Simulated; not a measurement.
# What other settings do to the phonons of YSb (model cell, started as layered BN type), part 2 of 2

Which inputs matter for the phonons of YSb (model cell, started as layered BN type), and which break the run?

DFT PBEsol, scalar-relativistic, plane waves, norm-conserving pseudopotentials.

So far. Step 2 (Modes at Γ): Before it was imposed, the acoustic sum rule was missed by 0.0013 eV/Å². Small misses are needed for a sound result but don't prove that mesh and cutoff are converged. The lowest optical mode is real, 68.4 cm⁻¹.

The structure was built from a prototype and need not be the compound's stable phase.

### 4. Test: coarser exchange-correlation grid

The change under test: coarser exchange-correlation grid. A coarse grid for exchange and correlation breaks translation symmetry slightly, which shows in the acoustic modes. Against the base run the input also has a 2×2×2 q mesh and a 10×10×8 k mesh.

Input file input.yaml:

```yaml
crystal:
  lattice:
    - [5.2152902591, 0.0, 0.0]
    - [-2.6076451296, 4.5165738525, 0.0]
    - [0.0, 0.0, 6.0423434378]
  atoms:
    - { symbol: "Y", position: [0.3333333333, 0.6666666667, 0.25] }
    - { symbol: "Y", position: [0.6666666667, 0.3333333333, 0.75] }
    - { symbol: Sb, position: [0.6666666667, 0.3333333333, 0.25] }
    - { symbol: Sb, position: [0.3333333333, 0.6666666667, 0.75] }
kpoints:
  mp_grid: { grid: [10, 10, 8] }
hamiltonian:
  xc: pbesol
  pseudopotentials: { kind: nc }
scf:
  occupations: { method: methfessel_paxton, width: 0.2 }
output:
  eigenvalues: true
phonons:
  method: dfpt
  qmesh: [2, 2, 2]
  temperatures: { t_max: 1000, t_step: 50 }
  qpath:
    path:
      - [[0.0, 0.0, 0.0], [0.5, 0.0, 0.0], [0.33333333, 0.33333333, 0.0], [0.0, 0.0, 0.0], [0.0, 0.0, 0.5], [0.5, 0.0, 0.5], [0.33333333, 0.33333333, 0.5], [0.0, 0.0, 0.5]]
      - [[0.5, 0.0, 0.5], [0.5, 0.0, 0.0]]
      - [[0.33333333, 0.33333333, 0.5], [0.33333333, 0.33333333, 0.0]]
    npoints: 10
basis:
  xc_grid: 1
```

The run is started by

```bash
$ dft run input.yaml --threads 4 --pin off --max-ram 7168MiB --backend cpu --events-out ev --progress --plain --runs-dir out
```

Numbers of over 12 decimals in the logs are rounded to 6 here.

What it wrote:

```text
Warning: phonons: the dynamical matrix that this run interpolates holds no multipole term above the dipole-dipole one, and a site of this crystal is no centre of inversion, so its interpolated transverse optical and acoustic branches and sound speeds can stay off near Gamma, and the density of states and the thermodynamics with them. What a run solves at a wave vector of phonons.qpoints, Gamma apart, where the deck admits one, is free of this, and under fd what a larger phonons.supercell samples
Engine: dft, aarch64-unknown-linux-gnu
Pseudopotentials: kind: nc
Pseudopotential: Y, nc, valence charge 11, recommended cutoff 979.609905 eV (normal), Y.nc.paw (PseudoDojo's, or run here from an input of PseudoDojo's: the run reads no file of this project's for it)
Pseudopotential: Sb, nc, valence charge 15, recommended cutoff 1088.45545 eV (normal), Sb.nc.paw (PseudoDojo's, or run here from an input of PseudoDojo's: the run reads no file of this project's for it)
Functional definition: PBEsol
  exchange = pbesol_x
  correlation = pbesol_c
Crystal: 4 atoms, lattice volume = 142.329 Å³
Basis set: ecut = 1088.45545 eV, 11655 PW (Γ)
Bands: 32, of which v1, the nominal top of the filled ones, is band 26 counted from 1 (25 counted from 0)
Symmetry: 24 space group operations
k-points: 70 of 800
Non-local potential: Y, projectors of the file, l = 0: 2, l = 1: 2, l = 2: 2
Non-local potential: Sb, projectors of the file, l = 0: 2, l = 1: 2, l = 2: 2, l = 3: 2
Initial density: superposition of atomic densities (chi_scale 0.1, normalization cell, long waves kept (reshape's long-wave potential 0.00 eV rms))
Initial wavefunctions: pseudopotential atomic-orbital guess
Functional: x = pbesol(κ = 0.804, μ = 0.123457), c = pbesol(β = 0.046)
SCF iter   1: F=—  HF=-7163.291194 eV  |F-HF|=—  |Δ(HF+E_count)|=         —  Δρ=3.27e-2  dr2=1.90e0  ethr=3.10e-3  ⟨swp⟩=6.3  Hψ=9107  notcnv=0
preconditioner: auto → Kerker (q_TF=auto, 2.307 Å⁻¹)  [metal: Δε(μ)=0.053 eV  Ē_g=5.493 eV  σ=0.200 eV  W_gap=0.22  n_scr=22 (ndim 8)  ℏωp=12.5 eV  f_vac=0.024  D(μ)=0.51/eV (n_scr^D=0)]
SCF iter   2: F=—  HF=-7162.830649 eV  |F-HF|=—  |Δ(HF+E_count)|=   4.61e-1  S|Δr|=    0.00e0  Δρ=1.80e-2  dr2=6.74e-1  ethr=3.10e-3  ⟨swp⟩=2.3  Hψ=3499  notcnv=0  defer=44
SCF iter   3: F=—  HF=-7162.662863 eV  |F-HF|=—  |Δ(HF+E_count)|=   1.68e-1  S|Δr|=    0.00e0  Δρ=5.31e-3  dr2=1.01e-1  ethr=1.30e-3  ⟨swp⟩=2.2  Hψ=4146  notcnv=0  defer=48
SCF iter   4: F=—  HF=-7162.642036 eV  |F-HF|=—  |Δ(HF+E_count)|=   2.08e-2  S|Δr|=    0.00e0  Δρ=3.43e-3  dr2=1.27e-2  ethr=1.95e-4  ⟨swp⟩=2.5  Hψ=3140  notcnv=0  defer=48
SCF iter   5: F=—  HF=-7162.641002 eV  |F-HF|=—  |Δ(HF+E_count)|=   1.03e-3  S|Δr|=    0.00e0  Δρ=8.74e-4  dr2=2.08e-3  ethr=2.44e-5  ⟨swp⟩=2.0  Hψ=3252  notcnv=0  defer=48
SCF iter   6: F=—  HF=-7162.642333 eV  |F-HF|=—  |Δ(HF+E_count)|=   1.33e-3  S|Δr|=    0.00e0  Δρ=5.03e-4  dr2=2.08e-4  ethr=4.01e-6  ⟨swp⟩=2.0  Hψ=2649  notcnv=0  defer=48
SCF iter   7: F=—  HF=-7162.642495 eV  |F-HF|=—  |Δ(HF+E_count)|=   1.62e-4  S|Δr|=    0.00e0  Δρ=6.90e-5  dr2=4.02e-6  ethr=4.00e-7  ⟨swp⟩=2.0  Hψ=3898  notcnv=0  defer=48
SCF iter   8: F=—  HF=-7162.642348 eV  |F-HF|=—  |Δ(HF+E_count)|=   1.47e-4  S|Δr|=    0.00e0  Δρ=1.54e-5  dr2=1.99e-7  ethr=7.73e-9  ⟨swp⟩=2.3  Hψ=4184  notcnv=0  defer=77
SCF iter   9: F=—  HF=-7162.642348 eV  |F-HF|=—  |Δ(HF+E_count)|=   2.07e-7  S|Δr|=    0.00e0  Δρ=4.04e-6  dr2=9.74e-9  ethr=3.82e-10  ⟨swp⟩=2.0  Hψ=3865  notcnv=0  defer=77
SCF iter  10: F=—  HF=-7162.642348 eV  |F-HF|=—  |Δ(HF+E_count)|=   3.13e-9  S|Δr|=    0.00e0  Δρ=4.77e-7  dr2=2.48e-10  ethr=1.87e-11  ⟨swp⟩=2.1  Hψ=3994  notcnv=0  defer=77
SCF iter  11: F=—  HF=-7162.642348 eV  |F-HF|=—  |Δ(HF+E_count)|=  2.14e-10  S|Δr|=    0.00e0  Δρ=8.15e-8  dr2=1.00e-11  ethr=1.00e-12  ⟨swp⟩=2.2  Hψ=2778  notcnv=0  defer=77
SCF iter  12: F=-7162.642348 eV  HF=-7162.642348 eV  |F-HF|=3.64e-12  |Δ(HF+E_count)|=  1.46e-11  S|Δr|=    0.00e0  Δρ=3.13e-8  dr2=1.10e-12  ethr=1.00e-12  ⟨swp⟩=14.4  Hψ=13120  notcnv=0
SCF 1 converged in 12 iterations: F = -7162.642348 eV  dr2 = 1.10e-12
phonons: the bands overlap, so this run is a metal and interpolates without the dipole-dipole term. If the crystal is really an insulator or semiconductor, its LO-TO splitting is missing
NSCF: frozen V_eff on 70 k-points
NSCF: frozen V_eff on 155 k-points
DFPT response loops at q = (0, 0, 0) (fractional): preconditioner auto → Kerker (q_TF=auto, 2.307 Å⁻¹) (partly filled bands, converged f_vac=0.085); β = 1.00, the filter's whole step (`scf.mixing.beta` (0.50) is not read by the response loops under this deck's `scf.mixing.preconditioner`; to damp them name `kerker` or `kerker_dos`, under which they read `scf.mixing.beta`, and type it under 1.00, their step now; both keys bind the ground state too); Broyden in place of MSR1
the response loops of the zone centre start from zero, take more passes and end by a threshold: the memory limit or budget leaves too little room for the subspace of the ground state's own states beside the solves, or none could be made (phonons.method)
NSCF: frozen V_eff on 496 k-points
NSCF: frozen V_eff on 496 k-points
DFPT response loops at q = (0, 0, -0.5) (fractional): mixed as the last ones told, above
WARN: the rows of the DFPT responses at q = (0, 0, -0.5) (fractional) keep their convergence error (`phonons.method`): with the fields that take it off, they would hold 7.03 GiB against the 7.00 GiB of host memory that they are held to. [figures from the program's tests cut] one that stalls, that its mixing carries off, or that comes to the last eight passes of `scf.max_iter`, ahead of it is held to the threshold asked. For rows that lose it, give the run more memory, or run on fewer threads (--threads). The budget is ten elevenths of this run's memory maximum, which was set by `override`, `--max-ram`. [rest of the remark cut]
phonons.qmesh, q = [0.0000, 0.0000, -0.5000]: its response loops start from zero, take more passes and end by a threshold: the memory limit or budget leaves too little room for the subspace of the ground state's own states beside the solves, or none could be made (phonons.method)
```

Wall time 28 min (4 threads of Arm Neoverse V1, shared host); peak memory 6.5 GiB.

The run was cut off at the time limit after its SCF cycle had converged; no result of it is taken.

### 5. Test: symmetry off

The change under test: symmetry off. The result should not change, only the cost.

input.yaml, the sections that differ from step 4:

```yaml
crystal:
  lattice:
    - [5.2152902591, 0.0, 0.0]
    - [-2.6076451296, 4.5165738525, 0.0]
    - [0.0, 0.0, 6.0423434378]
  atoms:
    - { symbol: "Y", position: [0.3333333333, 0.6666666667, 0.25] }
    - { symbol: "Y", position: [0.6666666667, 0.3333333333, 0.75] }
    - { symbol: Sb, position: [0.6666666667, 0.3333333333, 0.25] }
    - { symbol: Sb, position: [0.3333333333, 0.6666666667, 0.75] }
  symmetry: { detect: false }
kpoints:
  mp_grid: { grid: [9, 9, 8] }
phonons:
  method: dfpt
# hamiltonian, scf, output: as in step 4
# basis: removed
```

What it wrote:

```text
Engine: dft, aarch64-unknown-linux-gnu
Pseudopotentials: kind: nc
Pseudopotential: Y, nc, valence charge 11, recommended cutoff 979.609905 eV (normal), Y.nc.paw (PseudoDojo's, or run here from an input of PseudoDojo's: the run reads no file of this project's for it)
Pseudopotential: Sb, nc, valence charge 15, recommended cutoff 1088.45545 eV (normal), Sb.nc.paw (PseudoDojo's, or run here from an input of PseudoDojo's: the run reads no file of this project's for it)
Functional definition: PBEsol
  exchange = pbesol_x
  correlation = pbesol_c
Crystal: 4 atoms, lattice volume = 142.329 Å³
Basis set: ecut = 1088.45545 eV, 11655 PW (Γ), exchange–correlation on 120×120×144 points (8 copies of the dense FFT grid, shifted against one another)
Bands: 32, of which v1, the nominal top of the filled ones, is band 26 counted from 1 (25 counted from 0)
Symmetry: 1 space group operations
k-points: 325 of 648 (time reversal used)
Non-local potential: Y, projectors of the file, l = 0: 2, l = 1: 2, l = 2: 2
Non-local potential: Sb, projectors of the file, l = 0: 2, l = 1: 2, l = 2: 2, l = 3: 2
Initial density: superposition of atomic densities (chi_scale 0.1, normalization cell, long waves kept (reshape's long-wave potential 0.00 eV rms))
Initial wavefunctions: pseudopotential atomic-orbital guess
Functional: x = pbesol(κ = 0.804, μ = 0.123457), c = pbesol(β = 0.046)
SCF iter   1: F=—  HF=-7163.289716 eV  |F-HF|=—  |Δ(HF+E_count)|=         —  Δρ=3.26e-2  dr2=1.89e0  ethr=3.10e-3  ⟨swp⟩=6.3  Hψ=41183  notcnv=0
preconditioner: auto → Kerker (q_TF=auto, 2.307 Å⁻¹)  [metal: Δε(μ)=0.109 eV  Ē_g=5.492 eV  σ=0.200 eV  W_gap=0.44  n_scr=22 (ndim 8)  ℏωp=12.5 eV  f_vac=0.024  D(μ)=0.51/eV (n_scr^D=0)]
SCF iter   2: F=—  HF=-7162.830124 eV  |F-HF|=—  |Δ(HF+E_count)|=   4.60e-1  S|Δr|=    0.00e0  Δρ=1.81e-2  dr2=6.82e-1  ethr=3.10e-3  ⟨swp⟩=2.1  Hψ=14915  notcnv=0  defer=155
SCF iter   3: F=—  HF=-7162.663735 eV  |F-HF|=—  |Δ(HF+E_count)|=   1.66e-1  S|Δr|=    0.00e0  Δρ=5.68e-3  dr2=1.03e-1  ethr=1.31e-3  ⟨swp⟩=2.3  Hψ=19589  notcnv=0  defer=184
SCF iter   4: F=—  HF=-7162.645125 eV  |F-HF|=—  |Δ(HF+E_count)|=   1.86e-2  S|Δr|=    0.00e0  Δρ=4.52e-3  dr2=1.85e-2  ethr=1.98e-4  ⟨swp⟩=2.0  Hψ=17899  notcnv=0  defer=180
SCF iter   5: F=—  HF=-7162.640628 eV  |F-HF|=—  |Δ(HF+E_count)|=   4.50e-3  S|Δr|=    0.00e0  Δρ=1.08e-3  dr2=2.78e-3  ethr=3.55e-5  ⟨swp⟩=2.0  Hψ=14755  notcnv=0  defer=222
SCF iter   6: F=—  HF=-7162.642370 eV  |F-HF|=—  |Δ(HF+E_count)|=   1.74e-3  S|Δr|=    0.00e0  Δρ=7.13e-4  dr2=3.42e-4  ethr=5.35e-6  ⟨swp⟩=2.9  Hψ=17738  notcnv=0  defer=222
SCF iter   7: F=—  HF=-7162.642511 eV  |F-HF|=—  |Δ(HF+E_count)|=   1.41e-4  S|Δr|=    0.00e0  Δρ=7.84e-5  dr2=6.94e-6  ethr=6.58e-7  ⟨swp⟩=2.0  Hψ=17949  notcnv=0  defer=222
SCF iter   8: F=—  HF=-7162.642515 eV  |F-HF|=—  |Δ(HF+E_count)|=   3.99e-6  S|Δr|=    0.00e0  Δρ=2.58e-5  dr2=6.33e-7  ethr=1.34e-8  ⟨swp⟩=2.0  Hψ=18566  notcnv=0  defer=222
SCF iter   9: F=—  HF=-7162.642412 eV  |F-HF|=—  |Δ(HF+E_count)|=   1.03e-4  S|Δr|=    0.00e0  Δρ=4.02e-6  dr2=1.57e-8  ethr=1.22e-9  ⟨swp⟩=2.0  Hψ=18166  notcnv=0  defer=343
SCF iter  10: F=—  HF=-7162.642412 eV  |F-HF|=—  |Δ(HF+E_count)|=   1.03e-8  S|Δr|=    0.00e0  Δρ=4.78e-7  dr2=3.20e-10  ethr=3.02e-11  ⟨swp⟩=2.9  Hψ=21043  notcnv=0  defer=343
SCF iter  11: F=—  HF=-7162.642412 eV  |F-HF|=—  |Δ(HF+E_count)|=  3.74e-10  S|Δr|=    0.00e0  Δρ=1.60e-7  dr2=2.72e-11  ethr=1.00e-12  ⟨swp⟩=2.9  Hψ=17130  notcnv=0  defer=343
SCF iter  12: F=-7162.642412 eV  HF=-7162.642412 eV  |F-HF|=9.09e-13  |Δ(HF+E_count)|=  1.09e-11  S|Δr|=    0.00e0  Δρ=5.24e-8  dr2=3.35e-12  ethr=1.00e-12  ⟨swp⟩=14.9  Hψ=62329  notcnv=0
SCF 1 converged in 12 iterations: F = -7162.642412 eV  dr2 = 3.35e-12
DFPT response loops at Γ: preconditioner auto → Kerker (q_TF=auto, 2.307 Å⁻¹) (partly filled bands, converged f_vac=0.085); β = 1.00, the filter's whole step (`scf.mixing.beta` (0.50) is not read by the response loops under this deck's `scf.mixing.preconditioner`; to damp them name `kerker` or `kerker_dos`, under which they read `scf.mixing.beta`, and type it under 1.00, their step now; both keys bind the ground state too); Broyden in place of MSR1
the run's response loops start from zero, take more passes and end by a threshold: the memory limit or budget leaves too little room for the subspace of the ground state's own states beside the solves, or none could be made (phonons.method)
```

The job ended after 15 min (4 threads; peak memory 6 GiB).

The run was cut off at the time limit after its SCF cycle had converged; no result of it is taken.

### 6. Outcome

| Property | Result |
| --- | --- |
| highest optical mode at the zone centre (no LO-TO term), base | 183 cm⁻¹ |
| lowest optical zone-centre mode, base | 68.4 cm⁻¹ |

In words: With Anderson mixing at beta 1.5 the run was refused at the start: mixing far too strong. With coarser exchange-correlation grid the run was stopped at its time limit after 1691 s, which says nothing on the setting. With symmetry off the run was stopped at its time limit after 920 s, which says nothing on the setting. With no gap, or one that is small against the smearing, the frequencies hang on the k mesh and the smearing, most of all near Kohn anomalies. Spin-orbit coupling is left out, which can matter for the heavy elements here. The starting cell was built on a prototype and not taken from a measurement, so the phase need not exist. These are harmonic frequencies at zero temperature: anharmonic shifts, linewidths and thermal expansion are left out.

[Logs are printed without paths, hosts, clocks, repeated set-up lines and the standing remarks that a program may print on its own settings, such as how far it seeks lower states.]

[Hosts, paths, dates, database ids (printed as entryN), source tags and the programs' standing remarks are cut or masked in the printed files.]
